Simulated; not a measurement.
# Stretching the linear Pd chain

Wanted: energy, moment and open channels of the linear Pd chain from 12 % compression to 30 % stretch.

Main program and level: unnamed code; DFT PBE, plane waves, PAW; relaxation of a chain's period, in the first sound run; inputs show where later runs differ.

## Step 1: The starting structure

The cell holds 1 atom: 1 Pd. Cell: a = 7.500 Å, b = 7.500 Å, c = 2.585 Å, α = 90.0°, β = 90.0°, γ = 90.0°. Vacuum lies along a and b. The structure's axis is c.

## Step 2: Relaxing the period

Band widths follow the bond lengths, so the chain is relaxed first. The atoms and the third cell vector are free; the box across stays fixed as vacuum. Moments are seeded so that a magnetic state can form if it lies lower. A Fermi-Dirac smearing is set since the result may be a metal. The pressure printed is a third of the stress's trace over the whole box, vacuum included; only the stress along the axis is relaxed.

File input.yaml:

```yaml
crystal:
  lattice:
    - [7.5, 0.0, 0.0]
    - [0.0, 7.5, 0.0]
    - [0.0, 0.0, 2.5854]
  atoms:
    - { symbol: Pd, position: [0.5, 0.5, 0.0], spin: 0.6 }
magnetization:
  spin_polarized: true
kpoints:
  mp_grid: { grid: [1, 1, 31] }
scf:
  occupations: { method: fermi_dirac, width: 0.05 }
hamiltonian:
  xc: pbe
relax:
  cell: { fix: [a, b, alpha, beta, gamma] }
  max_steps: 60
```

Launch:

```sh
dft run input.yaml --threads 4 --pin off --max-ram 8192MiB --backend cpu --events-out ev --progress --plain --runs-dir out
```

Numbers of over 12 decimals in the logs are rounded to 6 here.

The program printed:

```text
Engine: dft, aarch64-unknown-linux-gnu
Pseudopotentials: kind: paw
Pseudopotential: Pd, paw, valence charge 18, recommended cutoff 420 eV (normal), Pd.paw
Functional definition: PBE
  parameter kappa = 0.804
  parameter beta = 0.066725
  exchange = pbe_x(kappa = kappa, mu = beta*pi^2/3)
  correlation = pbe_c(beta = beta)
Crystal: 1 atoms, lattice volume = 145.429 Å³
Basis set: ecut = 420 eV, 2857 PW (Γ), exchange–correlation on 108×108×36 points (8 copies of the dense FFT grid, shifted against one another)
Bands: 14, of which v1, the nominal top of the filled ones, is band 9 counted from 1 (8 counted from 0)
Symmetry: 16 space group operations
Space group: P4/mmm (ITA 123), of the structure as read, at distance tolerance 5.3e-5 Å
Magnetic group: BNS 123.339 (UNI 999), of the structure as read, at distance tolerance 5.3e-5 Å
k-points: 16 of 31
Non-local potential: Pd, projectors of the file, l = 0: 2, l = 1: 2, l = 2: 2, l = 3: 1
PAW form: soft (Blöchl's): semilocal exchange-correlation on the pseudo side does not see the compensation charge
PAW one-centre angular grid: Pd, 590 points (default); XC on 64 Gauss nodes
Initial density: superposition of atomic densities (neutral atoms: chi_scale 0, normalization atom)
Starting moments: Σ|m| = 0.6 μB on 1 of 1 site
Initial wavefunctions: pseudopotential atomic-orbital guess
Functional: x = pbe(κ = 0.804, μ = 0.219515), c = pbe(β = 0.066725)
SCF iter   1: F=—  HF=-6971.238205 eV  |F-HF|=—  |Δ(HF+E_count)|=         —  Δρ=3.14e-2 (↑3.14e-2 ↓2.40e-2)  dr2=5.43e0  dr2_m=6.77e-2  M=0.385 μB ∫|m|=0.390 μB  β_m=0.30  ethr=3.10e-3  ⟨swp⟩=4.7  Hψ=2227  notcnv=0
preconditioner: auto → LDOS  [metal: Δε(μ)=0.059 eV  Ē_g=5.386 eV  σ=0.050 eV  W_gap=0.27  n_scr=20 (ndim 8)  ℏωp=9.7 eV  f_vac=0.746  D(μ)=2.64/eV (n_scr^D=12)]
spin=Collinear: LDOS preconditioning applied to the charge; magnetization (m = ρ↑ − ρ↓) channel mixes plain (no charge-response kernel on spin).
SCF iter   2: F=—  HF=-6970.623255 eV  |F-HF|=—  |Δ(HF+E_count)|=   6.15e-1  Δρ=1.70e-2 (↑1.70e-2 ↓1.61e-2)  dr2=1.97e0  dr2_m=2.61e-2  M=0.437 μB ∫|m|=0.441 μB  β_m=0.30  ethr=3.10e-3  ⟨swp⟩=2.3  Hψ=1023  notcnv=0  defer=8
SCF iter   3: F=—  HF=-6970.295690 eV  |F-HF|=—  |Δ(HF+E_count)|=   3.28e-1  Δρ=7.78e-3 (↑4.25e-3 ↓7.78e-3)  dr2=1.16e-1  dr2_m=1.62e-2  M=0.558 μB ∫|m|=0.558 μB  β_m=1.00  ethr=3.10e-3  ⟨swp⟩=2.2  Hψ=753  notcnv=0  defer=8
SCF iter   4: F=—  HF=-6970.314213 eV  |F-HF|=—  |Δ(HF+E_count)|=   1.85e-2  Δρ=3.92e-3 (↑1.74e-3 ↓3.92e-3)  dr2=4.83e-2  dr2_m=3.72e-3  M=0.641 μB ∫|m|=0.641 μB  β_m=1.00  ethr=6.42e-4  ⟨swp⟩=2.5  Hψ=965  notcnv=0  defer=8
SCF iter   5: F=—  HF=-6970.309801 eV  |F-HF|=—  |Δ(HF+E_count)|=   4.41e-3  Δρ=1.44e-3 (↑1.44e-3 ↓1.15e-3)  dr2=3.10e-3  dr2_m=4.27e-4  M=0.674 μB ∫|m|=0.675 μB  β_m=1.00  ethr=2.68e-4  ⟨swp⟩=2.5  Hψ=804  notcnv=0  defer=12
SCF iter   6: F=—  HF=-6970.315909 eV  |F-HF|=—  |Δ(HF+E_count)|=   6.11e-3  Δρ=3.87e-4 (↑3.87e-4 ↓3.19e-4)  dr2=1.60e-4  dr2_m=1.27e-4  M=0.691 μB ∫|m|=0.692 μB  β_m=0.30  ethr=1.72e-5  ⟨swp⟩=2.6  Hψ=782  notcnv=0  defer=12
Mixer restart at iter 6: flushing history
spin-set hold released at iteration 6 (site moments contracting): the magnetisation degrees of freedom join the quasi-Newton model from the next iteration; the mixer history was flushed
SCF iter   7: F=—  HF=-6970.317358 eV  |F-HF|=—  |Δ(HF+E_count)|=   1.45e-3  Δρ=3.47e-4 (↑3.47e-4 ↓3.21e-4)  dr2=5.80e-5  dr2_m=1.31e-4  M=0.695 μB ∫|m|=0.696 μB  β_m=0.65  ethr=8.90e-7  ⟨swp⟩=2.2  Hψ=623  notcnv=0  defer=12
SCF iter   8: F=—  HF=-6970.318908 eV  |F-HF|=—  |Δ(HF+E_count)|=   1.55e-3  Δρ=1.44e-4 (↑1.44e-4 ↓1.37e-4)  dr2=3.16e-6  dr2_m=2.47e-5  M=0.707 μB ∫|m|=0.708 μB  β_m=0.78  ethr=3.22e-7  ⟨swp⟩=2.0  Hψ=877  notcnv=0  defer=12
SCF iter   9: F=—  HF=-6970.318814 eV  |F-HF|=—  |Δ(HF+E_count)|=   9.39e-5  Δρ=9.66e-5 (↑3.21e-5 ↓9.66e-5)  dr2=1.49e-5  dr2_m=3.91e-6  M=0.709 μB ∫|m|=0.710 μB  β_m=0.76  ethr=1.76e-8  ⟨swp⟩=2.0  Hψ=856  notcnv=0  defer=12
SCF iter  10: F=—  HF=-6970.318812 eV  |F-HF|=—  |Δ(HF+E_count)|=   1.42e-6  Δρ=1.24e-5 (↑6.28e-6 ↓1.24e-5)  dr2=2.00e-7  dr2_m=9.16e-8  M=0.709 μB ∫|m|=0.710 μB  β_m=0.88  ethr=1.76e-8  ⟨swp⟩=2.0  Hψ=692  notcnv=0  defer=12
SCF iter  11: F=—  HF=-6970.318813 eV  |F-HF|=—  |Δ(HF+E_count)|=   3.24e-7  Δρ=5.33e-6 (↑3.36e-6 ↓5.33e-6)  dr2=3.14e-8  dr2_m=1.69e-8  M=0.709 μB ∫|m|=0.710 μB  β_m=0.94  ethr=5.56e-10  ⟨swp⟩=4.0  Hψ=1304  notcnv=0
SCF iter  12: F=-6970.318813 eV  HF=-6970.318813 eV  |F-HF|=1.26e-9  |Δ(HF+E_count)|=   4.60e-8  Δρ=1.05e-6 (↑5.23e-7 ↓1.05e-6)  dr2=2.06e-9  dr2_m=4.41e-10  M=0.709 μB ∫|m|=0.710 μB  ethr=1.74e-10  ⟨swp⟩=3.7  Hψ=1181  notcnv=0
SCF 1 converged in 12 iterations: F = -6970.318813 eV  dr2 = 2.06e-9
  greatest PAW one-centre occupation: 1.000 electrons in one spin orbital (limit 2), on the Pd atom at site 0 (counted from 0), in its partial waves of l = 0
relax step   1: F+E_penalty+E_count = -6970.31881275 eV  Δ(F+E_penalty+E_count) = +0.000e0 eV  max|allowed force component| = 0.000e0 eV/Å  Δτ_max = 0.0000 Å  P = -0.748 GPa  Ω = 145.429 Å³  fix = [a, b, alpha, beta, gamma]  reactions: a -0.120, b -0.120 GPa  (12 SCF iters, dr2 threshold 1.00e-7 eV, accepted)
Crystal: 1 atoms, lattice volume = 140.523 Å³
Basis set: ecut = 420 eV, 2753 PW (Γ), exchange–correlation on 108×108×36 points (8 copies of the dense FFT grid, shifted against one another)
Initial density: handed on by an earlier stage of this run
Starting moments: Σ|m| = 0.6 μB on 1 of 1 site; this step starts from the density that it was given
Initial wavefunctions: those handed on with the density
iter 1 solved again at ethr=1.40e-4 eV; its pass at ethr=3.10e-3 eV (dr2=2.52e-2 eV) is discarded
SCF iter   1: F=—  HF=-6970.370181 eV  |F-HF|=—  |Δ(HF+E_count)|=         —  Δρ=2.03e-3 (↑1.64e-3 ↓2.03e-3)  dr2=2.48e-2  dr2_m=1.09e-4  M=0.703 μB ∫|m|=0.703 μB  β_m=0.30  ethr=1.40e-4  ⟨swp⟩=1.0  Hψ=2798  notcnv=0
preconditioner: auto → LDOS  [metal: Δε(μ)=0.019 eV  Ē_g=6.900 eV  σ=0.050 eV  W_gap=0.09  n_scr=20 (ndim 8)  ℏωp=9.9 eV  f_vac=0.724  D(μ)=2.15/eV (n_scr^D=8)]
spin=Collinear: LDOS preconditioning applied to the charge; magnetization (m = ρ↑ − ρ↓) channel mixes plain (no charge-response kernel on spin).
SCF iter   2: F=—  HF=-6970.367260 eV  |F-HF|=—  |Δ(HF+E_count)|=   2.92e-3  Δρ=1.20e-3 (↑8.66e-4 ↓1.20e-3)  dr2=8.44e-3  dr2_m=6.08e-5  M=0.702 μB ∫|m|=0.702 μB  β_m=0.48  ethr=1.38e-4  ⟨swp⟩=2.0  Hψ=576  notcnv=0
[...]
SCF iter   5: F=—  HF=-6970.377582 eV  |F-HF|=—  |Δ(HF+E_count)|=   7.22e-4  Δρ=9.29e-4 (↑9.29e-4 ↓7.97e-4)  dr2=3.47e-5  dr2_m=9.24e-4  M=0.445 μB ∫|m|=0.445 μB  β_m=0.19  ethr=5.56e-7  ⟨swp⟩=2.2  Hψ=818  notcnv=0
SCF iter   6: F=—  HF=-6970.378361 eV  |F-HF|=—  |Δ(HF+E_count)|=   7.79e-4  Δρ=7.08e-4 (↑7.08e-4 ↓6.90e-4)  dr2=1.70e-6  dr2_m=6.07e-4  M=0.392 μB ∫|m|=0.393 μB  β_m=0.22  ethr=1.93e-7  ⟨swp⟩=2.0  Hψ=896  notcnv=0
SCF iter   7: F=—  HF=-6970.378793 eV  |F-HF|=—  |Δ(HF+E_count)|=   4.33e-4  Δρ=4.81e-4 (↑4.81e-4 ↓4.18e-4)  dr2=7.23e-5  dr2_m=2.03e-4  M=0.341 μB ∫|m|=0.342 μB  β_m=0.66  ethr=9.43e-9  ⟨swp⟩=3.5  Hψ=1219  notcnv=0
SCF iter   8: F=—  HF=-6970.379080 eV  |F-HF|=—  |Δ(HF+E_count)|=   2.86e-4  Δρ=3.67e-4 (↑3.67e-4 ↓2.67e-4)  dr2=8.63e-5  dr2_m=2.24e-5  M=0.169 μB ∫|m|=0.170 μB  β_m=0.83  ethr=9.43e-9  ⟨swp⟩=3.8  Hψ=1266  notcnv=0
SCF iter   9: F=—  HF=-6970.379175 eV  |F-HF|=—  |Δ(HF+E_count)|=   9.52e-5  Δρ=1.63e-4 (↑9.24e-5 ↓1.63e-4)  dr2=9.23e-6  dr2_m=1.96e-5  M=0.205 μB ∫|m|=0.206 μB  β_m=0.81  ethr=9.43e-9  ⟨swp⟩=3.0  Hψ=1068  notcnv=0
SCF iter  10: F=—  HF=-6970.379252 eV  |F-HF|=—  |Δ(HF+E_count)|=   7.70e-5  Δρ=1.18e-4 (↑5.72e-5 ↓1.18e-4)  dr2=5.88e-6  dr2_m=8.58e-6  M=0.241 μB ∫|m|=0.242 μB  β_m=0.91  ethr=9.43e-9  ⟨swp⟩=3.2  Hψ=976  notcnv=0
SCF iter  11: F=—  HF=-6970.379276 eV  |F-HF|=—  |Δ(HF+E_count)|=   2.40e-5  Δρ=3.11e-5 (↑4.39e-6 ↓3.11e-5)  dr2=8.22e-7  dr2_m=3.22e-7  M=0.267 μB ∫|m|=0.267 μB  β_m=0.95  ethr=9.43e-9  ⟨swp⟩=2.9  Hψ=838  notcnv=0
SCF iter  12: F=—  HF=-6970.379275 eV  |F-HF|=—  |Δ(HF+E_count)|=   7.45e-7  Δρ=2.23e-5 (↑1.91e-5 ↓2.23e-5)  dr2=2.58e-8  dr2_m=5.22e-7  M=0.275 μB ∫|m|=0.276 μB  β_m=0.98  ethr=5.56e-10  ⟨swp⟩=3.0  Hψ=1751  notcnv=0
iter 13 did not close the SCF: its close was put off for a magnetic moment that had not settled (scf_convergence_deferred on its scf_iter line)
SCF iter  13: F=-6970.379276 eV  HF=-6970.379276 eV  |F-HF|=6.13e-9  |Δ(HF+E_count)|=   1.13e-6  Δρ=3.67e-6 (↑3.67e-6 ↓3.62e-6)  dr2=6.49e-10  dr2_m=1.63e-8  M=0.271 μB ∫|m|=0.271 μB  β_m=0.99  ethr=1.43e-10  ⟨swp⟩=4.6  Hψ=1422  notcnv=0
SCF iter  14: F=-6970.379276 eV  HF=-6970.379276 eV  |F-HF|=4.64e-11  |Δ(HF+E_count)|=   3.62e-8  Δρ=3.24e-7 (↑3.15e-7 ↓3.24e-7)  dr2=1.55e-11  dr2_m=1.18e-10  M=0.270 μB ∫|m|=0.270 μB  ethr=3.61e-12  ⟨swp⟩=1.0  Hψ=1572  notcnv=0
SCF 3 converged in 14 iterations: F = -6970.379276 eV  dr2 = 1.55e-11
relax step   3: F+E_penalty+E_count = -6970.37927649 eV  Δ(F+E_penalty+E_count) = -1.341e-2 eV  max|allowed force component| = 0.000e0 eV/Å  Δτ_max = 0.0000 Å  P = -0.080 GPa  Ω = 136.010 Å³  energy of the carried Pulay correction = +7.956e-4 eV  fix = [a, b, alpha, beta, gamma]  reactions: a -0.134, b -0.134 GPa  (14 SCF iters, dr2 threshold 1.00e-7 eV, accepted)
Initial wavefunctions: pseudopotential atomic-orbital guess (no wavefunctions were taken with the density)
iter 1 solved again at ethr=1.46e-7 eV; its pass at ethr=3.10e-3 eV (dr2=2.64e-5 eV) is discarded
SCF iter   1: F=—  HF=-6970.378175 eV  |F-HF|=—  |Δ(HF+E_count)|=         —  Δρ=7.22e-5 (↑7.22e-5 ↓6.56e-5)  dr2=4.30e-6  dr2_m=2.18e-8  M=0.270 μB ∫|m|=0.270 μB  β_m=0.30  ethr=1.46e-7  ⟨swp⟩=3.2  Hψ=3702  notcnv=0
preconditioner: auto → LDOS  [metal: Δε(μ)=0.119 eV  Ē_g=7.272 eV  σ=0.050 eV  W_gap=0.46  n_scr=20 (ndim 8)  ℏωp=10.1 eV  f_vac=0.721  D(μ)=2.68/eV (n_scr^D=20)]
spin=Collinear: LDOS preconditioning applied to the charge; magnetization (m = ρ↑ − ρ↓) channel mixes plain (no charge-response kernel on spin).
SCF iter   2: F=—  HF=-6970.378177 eV  |F-HF|=—  |Δ(HF+E_count)|=   2.25e-6  Δρ=4.89e-5 (↑4.89e-5 ↓4.33e-5)  dr2=1.92e-6  dr2_m=1.97e-8  M=0.270 μB ∫|m|=0.270 μB  β_m=0.54  ethr=2.39e-8  ⟨swp⟩=2.1  Hψ=680  notcnv=0
SCF iter   3: F=—  HF=-6970.378177 eV  |F-HF|=—  |Δ(HF+E_count)|=   4.67e-7  Δρ=9.17e-6 (↑9.17e-6 ↓8.05e-6)  dr2=7.20e-8  dr2_m=1.81e-9  M=0.270 μB ∫|m|=0.270 μB  β_m=0.60  ethr=1.06e-8  ⟨swp⟩=2.7  Hψ=749  notcnv=0
SCF iter   4: F=—  HF=-6970.378178 eV  |F-HF|=—  |Δ(HF+E_count)|=   1.69e-7  Δρ=1.57e-6 (↑1.57e-6 ↓1.50e-6)  dr2=7.09e-9  dr2_m=3.00e-10  M=0.270 μB ∫|m|=0.270 μB  β_m=0.78  ethr=4.00e-10  ⟨swp⟩=2.7  Hψ=764  notcnv=0
SCF iter   5: F=—  HF=-6970.378178 eV  |F-HF|=—  |Δ(HF+E_count)|=   2.75e-8  Δρ=3.79e-7 (↑3.79e-7 ↓1.98e-7)  dr2=4.15e-10  dr2_m=5.09e-11  M=0.270 μB ∫|m|=0.270 μB  β_m=0.85  ethr=3.94e-11  ⟨swp⟩=2.1  Hψ=621  notcnv=0
SCF iter   6: F=—  HF=-6970.378178 eV  |F-HF|=—  |Δ(HF+E_count)|=   5.64e-8  Δρ=1.55e-7 (↑1.55e-7 ↓9.57e-8)  dr2=2.60e-11  dr2_m=1.26e-11  M=0.270 μB ∫|m|=0.270 μB  β_m=0.92  ethr=2.30e-12  ⟨swp⟩=2.0  Hψ=604  notcnv=0
SCF iter   7: F=-6970.378178 eV  HF=-6970.378178 eV  |F-HF|=5.46e-12  |Δ(HF+E_count)|=  2.27e-11  Δρ=6.72e-8 (↑6.72e-8 ↓6.66e-8)  dr2=1.46e-12  dr2_m=4.31e-12  M=0.270 μB ∫|m|=0.270 μB  ethr=1.00e-12  ⟨swp⟩=5.0  Hψ=1627  notcnv=0
SCF 4 converged in 7 iterations: F = -6970.378178 eV  dr2 = 1.46e-12
relax step   4: F+E_penalty+E_count = -6970.37817762 eV  Δ(F+E_penalty+E_count) = +1.099e-3 eV  max|allowed force component| = 0.000e0 eV/Å  Δτ_max = 0.0000 Å  P = -0.076 GPa  Ω = 136.010 Å³  fix = [a, b, alpha, beta, gamma]  reactions: a -0.131, b -0.131 GPa  stress off target by 3.42e-2 GPa on what of the cell is left free  SCF on the basis re-selected at this cell (its energy is not comparable with the rows above)  (7 SCF iters)
basis re-selected at this cell: Δ(F+E_penalty+E_count) = +1.099e-3 eV, ΔP = +0.004 GPa vs the last step (what re-selecting the basis moved, of the pressure what is left beyond the Pulay correction that the steps carried, after the strain that the cell walked since its last selection, with what the two solves' SCF thresholds leave and, on support functions, any second-order correction that the steps lacked; it is no measure of the basis error at this ecutwfc). This SCF's stress stands 3.42e-2 GPa from its target on what of the cell is left free (relax.cell.stress_tol is 5.00e-2 GPa) and its largest allowed force component is 0.00e0 eV/Å (relax.f_tol is 1.00e-2 eV/Å): [rest of the remark cut]
SCF converged after 7 iterations
Magnetization: 0.2697 μB (9.1349 up, 8.8651 down)
Absolute magnetization: 0.2703 μB (∫|ρ↑−ρ↓|, with the PAW one-centre terms)
Spin contamination: 0.0012 ħ² per cell (⟨S²⟩ above its minimum at these occupations)
Per-site moments (μB) at R_I (Å): [(0.237015, 0.997404)]
Free energy (F): -6970.378178 eV
Harris-Foulkes:  -6970.378178 eV  (|F-HF|=5.46e-12)
Internal energy: -6970.356103 eV  (E = F + TS)
E sigma→0 (E₀):  -6970.367140 eV
Entropy (-TS):   -0.022075 eV (-22.075 meV/atom)
Fermi energy:    -2.642310 eV
--- Per-component energies (eV) ---
  E_band       = -523.753813
  E_kinetic    = 514.745258
  E_local      = -5718.898405  (includes V_loc(G=0)·N_el)
  E_nonlocal   = 219.584720
  E_hartree    = 2500.481238
  E_xc         = -165.853786
  E_vxc        = -207.531551  (∫ρ·V_xc dr)
  E_paw        = -3752.208108  (= ΣΔE_a)
  E_vpaw       = -332.616467  (= ΣTr[D̂ρ^β])
  E_aug_tail   = 0.000212  (compensation charges beyond the density's cutoff)
  E_ewald      = -568.207231
  E_smearing   = -0.022075  (= −TS)
  E_closure    = 0.000000  (closes the sum)
  Σ components = -6970.378178   (vs F -6970.378178, Δ=0.00e0)
--- Forces (eV/Å), atoms counted from 1 ---
  atom   1  Pd    -0.00000000     0.00000000     0.00000000
  max |Σ_I F_I| component: 2.52e-29 eV/Å
--- Stress (GPa, compression-positive) ---
       -0.130862       0.000000       0.000000
        0.000000      -0.130862       0.000000
        0.000000       0.000000       0.034159
  P = ⅓ Tr σ = -0.0759 GPa (-0.759 kbar)
--- Relaxed structure (3 steps of the walk, 3 accepted, 1 SCFs on fresh bases) ---
  F+E_penalty+E_count = -6970.37817762 eV   max|allowed force component| = 0.000e0 eV/Å   (the final SCF, on the basis selected at the relaxed cell)
  cell:  # Å, volume = 136.0096 Å³
    - [7.5, 0.0, 0.0]
    - [0.0, 7.5, 0.0]
    - [0.0, 0.0, 2.417948]
  atoms:
    - { symbol: Pd, position: [0.5, 0.5, 0.0] }
```

It took 5.6 s on 4 threads of Arm Neoverse V2, shared host; peak memory 0.39 GiB; 21 s of CPU time.

The steps of the relaxation:

| step | energy less that of the first step (eV) | largest force component (eV/Å) | pressure (GPa) | volume (Å³) |
| --- | --- | --- | --- | --- |
| 1 | 0.0000 | 0.0000 | -0.75 | 145.43 |
| 2 | -0.0471 | 0.0000 | -0.41 | 140.52 |
| 3 | -0.0605 | 0.0000 | -0.08 | 136.01 |
| 4* | -0.0594 | 0.0000 | -0.08 | 136.01 |

Relaxation steps marked * repeat the geometry before them on a plane-wave basis chosen anew for their cell, so energy and pressure can jump there.

| cell as run | before | after | change |
| --- | --- | --- | --- |
| c (Å) | 2.585 | 2.418 | -6.5 % |

The relaxed structure:

```
Pd
1.0
     7.50000    0.00000    0.00000
     0.00000    7.50000    0.00000
     0.00000    0.00000    2.41795
Pd
1
Direct
  0.50000 0.50000 0.00000
```

This step gave:

```
energy at zero smearing    : -6970.3671 eV
total moment               : 0.2697 μB
absolute moment            : 0.2703 μB
cell length along the wire : 2.418 Å
```

Site moment by atom:

| atom | site moment (μB) |
| --- | --- |
| Pd1 | 0.237 |

The cell's length comes to 2.418 Å with an absolute moment of 0.27 μB a cell.

[end of part 1 of 3]

[Logs are printed without paths, hosts, clocks, repeated set-up lines and the standing remarks that a program may print on its own settings, such as how far it seeks lower states.]

[Hosts, paths, dates, database ids (printed as entryN), source tags and the programs' standing remarks are cut or masked in the printed files.]
